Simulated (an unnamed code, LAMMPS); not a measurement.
# Hybrid functionals on liquid aqueous ZnCl2 at 298 K (333 atoms), part 2 of 2

What does exact exchange change in liquid aqueous ZnCl2 at 298 K (333 atoms)?

unnamed code; Kohn-Sham DFT, PBE, PAW (set soft_2), plane waves.

The cell: 109 O, 218 H, 2 Zn and 4 Cl. The network of contacts between molecules at the start is that of the classical potential that made the cell. The functional has no dispersion term. The density was typed from a rule of thumb and may lie off the real one at this temperature. Only the Γ point is sampled, in a cell whose shortest periodic width is 15 Å.

So far, density (g/cm³): step 10 (what the reference run shows) 1.11.

### 11. Structure statistics

These statistics describe the geometry on which the runs were made.

Density 1.11 g/cm³, 10.00 Å³ an atom.

Pair distribution functions g(r), in bins of 0.2 Å:

| r (Å) | total | H-H | H-O | H-Cl | H-Zn | O-O | O-Cl |
| --- | --- | --- | --- | --- | --- | --- | --- |
| 0.90 | 2.81 | 0.00 | 6.55 | 0.00 | 0.00 | 0.00 | 0.00 |
| 1.10 | 2.41 | 0.00 | 5.65 | 0.00 | 0.00 | 0.00 | 0.00 |
| 1.30 | 0.00 | 0.00 | 0.00 | 0.00 | 0.00 | 0.00 | 0.00 |
| 1.50 | 0.03 | 0.00 | 0.07 | 0.00 | 0.00 | 0.00 | 0.00 |
| 1.70 | 1.47 | 2.40 | 1.03 | 0.00 | 0.00 | 0.00 | 0.00 |
| 1.90 | 0.68 | 0.31 | 1.14 | 0.82 | 0.00 | 0.00 | 0.00 |
| 2.10 | 0.60 | 0.77 | 0.41 | 4.12 | 0.00 | 0.00 | 0.00 |
| 2.30 | 0.59 | 1.11 | 0.16 | 2.60 | 0.00 | 0.00 | 0.00 |
| 2.50 | 0.72 | 1.28 | 0.24 | 0.51 | 4.24 | 0.24 | 0.00 |
| 2.70 | 0.91 | 0.94 | 0.41 | 0.44 | 5.03 | 2.62 | 0.00 |
| 2.90 | 0.90 | 0.72 | 0.80 | 0.18 | 1.14 | 2.15 | 1.05 |
| 3.10 | 1.08 | 0.80 | 1.39 | 0.32 | 0.00 | 0.92 | 4.10 |
| 3.30 | 1.13 | 0.86 | 1.50 | 0.43 | 0.00 | 0.89 | 1.97 |
| 3.50 | 1.29 | 1.05 | 1.65 | 2.12 | 0.00 | 0.86 | 1.26 |
| 3.70 | 1.06 | 1.19 | 0.96 | 1.55 | 0.21 | 0.95 | 0.45 |
| 3.90 | 1.15 | 1.23 | 1.09 | 1.41 | 0.00 | 1.13 | 0.58 |
| 4.10 | 1.04 | 1.11 | 0.99 | 0.81 | 0.92 | 0.94 | 0.89 |
| 4.30 | 0.98 | 1.01 | 0.94 | 0.65 | 0.81 | 1.08 | 0.48 |
| 4.50 | 1.05 | 1.09 | 0.98 | 0.83 | 1.37 | 1.15 | 1.79 |
| 4.70 | 0.95 | 0.92 | 0.97 | 0.89 | 1.93 | 0.99 | 0.83 |
| 4.90 | 0.96 | 0.98 | 0.91 | 1.07 | 1.40 | 1.03 | 1.25 |
| 5.10 | 0.97 | 0.99 | 0.96 | 1.18 | 1.65 | 0.90 | 0.81 |
| 5.30 | 0.92 | 0.92 | 0.94 | 0.97 | 0.86 | 0.89 | 1.19 |
| 5.50 | 0.97 | 1.01 | 0.96 | 1.00 | 0.79 | 0.89 | 1.01 |
| 5.70 | 1.01 | 0.96 | 1.08 | 0.80 | 0.93 | 0.92 | 1.03 |
| 5.90 | 1.00 | 0.98 | 1.03 | 1.09 | 0.69 | 1.01 | 1.14 |
| 6.10 | 0.95 | 0.94 | 0.95 | 1.10 | 0.58 | 0.95 | 0.82 |
| 6.30 | 1.00 | 1.00 | 1.01 | 0.88 | 0.84 | 1.01 | 1.07 |

Bonds by pair of elements; cutoffs follow the first minimum of g(r), held within bounds set by covalent radii, and pairs that aren't listed don't count as bonded:

| pair A-B | cutoff (Å) | bonds | mean length (Å) | spread (Å) | shortest (Å) | B about A | A about B |
| --- | --- | --- | --- | --- | --- | --- | --- |
| H-O | 1.21 | 218 | 1 | 0 | 1 | 1 | 2 |
| O-Zn | 2.48 | 12 | 1.97 | 0.069 | 1.87 | 0.11 | 6 |

How many atoms have how many bonded neighbours:

| element | mean | 0 | 1 | 2 | 3 | 6 |
| --- | --- | --- | --- | --- | --- | --- |
| Cl | 0 | 4 | 0 | 0 | 0 | 0 |
| H | 1 | 0 | 218 | 0 | 0 | 0 |
| O | 2.11 | 0 | 0 | 97 | 12 | 0 |
| Zn | 6 | 0 | 0 | 0 | 0 | 2 |

Hydrogen bonds between water molecules (O–O under 3.5 Å, H–O···O angle under 30°):

| hydrogen bonds to other water | molecules |
| --- | --- |
| 0 | 0 |
| 1 | 8 |
| 2 | 13 |
| 3 | 40 |
| 4 | 44 |
| 5 | 4 |

First shells of the ions:

| ion | count | shell | mean number |
| --- | --- | --- | --- |
| Zn | 2 | water O within 2.8 A | 6 |
| Cl | 4 | H within 2.9 A | 7 |

Counting bonds as in the table, all H atoms have 1, 89 % of O atoms have 2 and all Zn atoms have 6 bonded neighbours. The 109 water molecules hold 3.21 hydrogen bonds each to other water on average, with a mean O–O distance of 2.86 Å. Ion shells in this frame: Zn 6.0 (water O within 2.8 Å), Cl 7.0 (H within 2.9 Å).

Local excerpt of 15 atoms (numbers count through the whole input) about O118, which bears the longest force; x, y, z are measured from there.

| atom | x | y | z | distance (Å) | bonds | Löwdin charge (e) | Fx | Fy | Fz (eV/Å) |
| --- | --- | --- | --- | --- | --- | --- | --- | --- | --- |
| O118 | 0.00 | 0.00 | 0.00 | 0.00 | 3 | -0.74 | -2.20 | -2.14 | 1.96 |
| H120 | -0.90 | -0.23 | -0.36 | 1.00 | 1 | 0.39 | 0.49 | -0.42 | 0.16 |
| H119 | 0.36 | -0.77 | 0.53 | 1.00 | 1 | 0.36 | -0.55 | 0.65 | -0.73 |
| Zn329 | 1.09 | 1.20 | -0.94 | 1.87 | 6 | 1.56 | 1.75 | 1.36 | -0.40 |
| H36 | 2.40 | -0.83 | -0.27 | 2.55 | 1 | 0.35 | 0.45 | 0.70 | -0.67 |
| H65 | -1.21 | 2.13 | -0.72 | 2.55 | 1 | 0.40 | 0.86 | 0.70 | -0.21 |
| O259 | 0.54 | 0.25 | -2.54 | 2.60 | 3 | -0.74 | -1.22 | -1.23 | -2.25 |
| O64 | -0.29 | 2.48 | -0.87 | 2.64 | 3 | -0.74 | -3.04 | 1.22 | 0.22 |
| O34 | 2.54 | -0.06 | -0.88 | 2.69 | 3 | -0.75 | 1.91 | -1.33 | 0.11 |
| O187 | 1.79 | 1.88 | 0.88 | 2.74 | 3 | -0.73 | 0.60 | 1.10 | 1.51 |
| O79 | -2.43 | -0.82 | -1.20 | 2.83 | 2 | -0.69 | -0.58 | -0.38 | 0.07 |
| H261 | -0.39 | 0.10 | -2.89 | 2.91 | 1 | 0.40 | 1.28 | 0.43 | 0.07 |
| H189 | 2.21 | 1.21 | 1.49 | 2.93 | 1 | 0.39 | -0.19 | 0.47 | 0.11 |
| Cl333 | 1.82 | -2.23 | 0.83 | 3.00 | 0 | -0.43 | -0.09 | -1.18 | 0.17 |
| H23 | 0.13 | -2.21 | 2.13 | 3.07 | 1 | 0.36 | -0.74 | -0.02 | 0.43 |

The column of bonds counts only the pairs H-O within 1.21 Å, O-Zn within 2.48 Å; other neighbours, such as metal atoms beside each other in a compound, aren't counted, and periodic images can show an atom twice.

### 12. What came out

| Quantity | Value |
| --- | --- |
| free energy per atom | -229.1756 eV/atom |
| pressure | -1.162 GPa |
| r.m.s. force component | 0.578 eV/Å |
| gap (highest filled to lowest empty level) | 3.552 eV |
| wall time of the 6 DFT runs | 6.1 min |

In order of size, the gap is 3.16 eV (LDA), 3.45 eV (PBEsol), 3.55 eV (PBE), 4.07 eV (r2SCAN), 5.58 eV (HSE06) and 6.35 eV (PBE0). Among the changes of functional, dispersion, potentials or spin set against this reference, functional PBE0 moves the forces most, by 352 meV/Å r.m.s. (61 %). The gap changes by +2.03 eV with HSE06.

The highest filled and lowest empty levels differ by 3.55 eV (at Γ alone); a semilocal functional tends to put such gaps too low. In a disordered cell it changes from sample to sample and from frame to frame. Counting bonds as in the table, all H atoms have 1, 89 % of O atoms have 2 and all Zn atoms have 6 bonded neighbours. The 109 water molecules hold 3.21 hydrogen bonds each to other water on average, with a mean O–O distance of 2.86 Å.

**Limits.** The force components of 0.58 eV/Å r.m.s. come partly from thermal motion and partly from the difference between the classical potential and DFT, above all in bond lengths inside molecules. The pressure of a single frame lacks the kinetic term.

Measured cost of this study's runs, whether or not they are used above (Zn2H218Cl4O109, 333 atoms):

| program | run | level | k-mesh | cutoff | hardware | wall time |
| --- | --- | --- | --- | --- | --- | --- |
| unnamed code | SCF and DOS | PBE | 1×1×1 | 420 eV | 1 × NVIDIA H100 80GB HBM3 with 6 threads of AMD EPYC 7R13 (Zen 3), shared host | 12 s |
| unnamed code | SCF and DOS | HSE06 | 1×1×1 | 420 eV | 1 × NVIDIA H100 80GB HBM3 with 6 threads of AMD EPYC 7R13 (Zen 3), shared host | 2.6 min |
| unnamed code | SCF and DOS | r2SCAN | 1×1×1 | 500 eV | 1 × NVIDIA H100 80GB HBM3 with 6 threads of AMD EPYC 7R13 (Zen 3), shared host | 8.7 s |
| unnamed code | SCF and DOS | LDA | 1×1×1 | 420 eV | 1 × NVIDIA H100 80GB HBM3 with 6 threads of AMD EPYC 7R13 (Zen 3), shared host | 5.8 s |
| unnamed code | SCF and DOS | PBE0 | 1×1×1 | 420 eV | 1 × NVIDIA H100 80GB HBM3 with 6 threads of AMD EPYC 7R13 (Zen 3), shared host | 2.9 min |
| unnamed code | SCF and DOS | PBEsol | 1×1×1 | 420 eV | 1 × NVIDIA H100 80GB HBM3 with 6 threads of AMD EPYC 7R13 (Zen 3), shared host | 6 s |

[Hosts, paths, dates, database ids (printed as entryN), source tags and the programs' standing remarks are cut or masked in the printed files.]
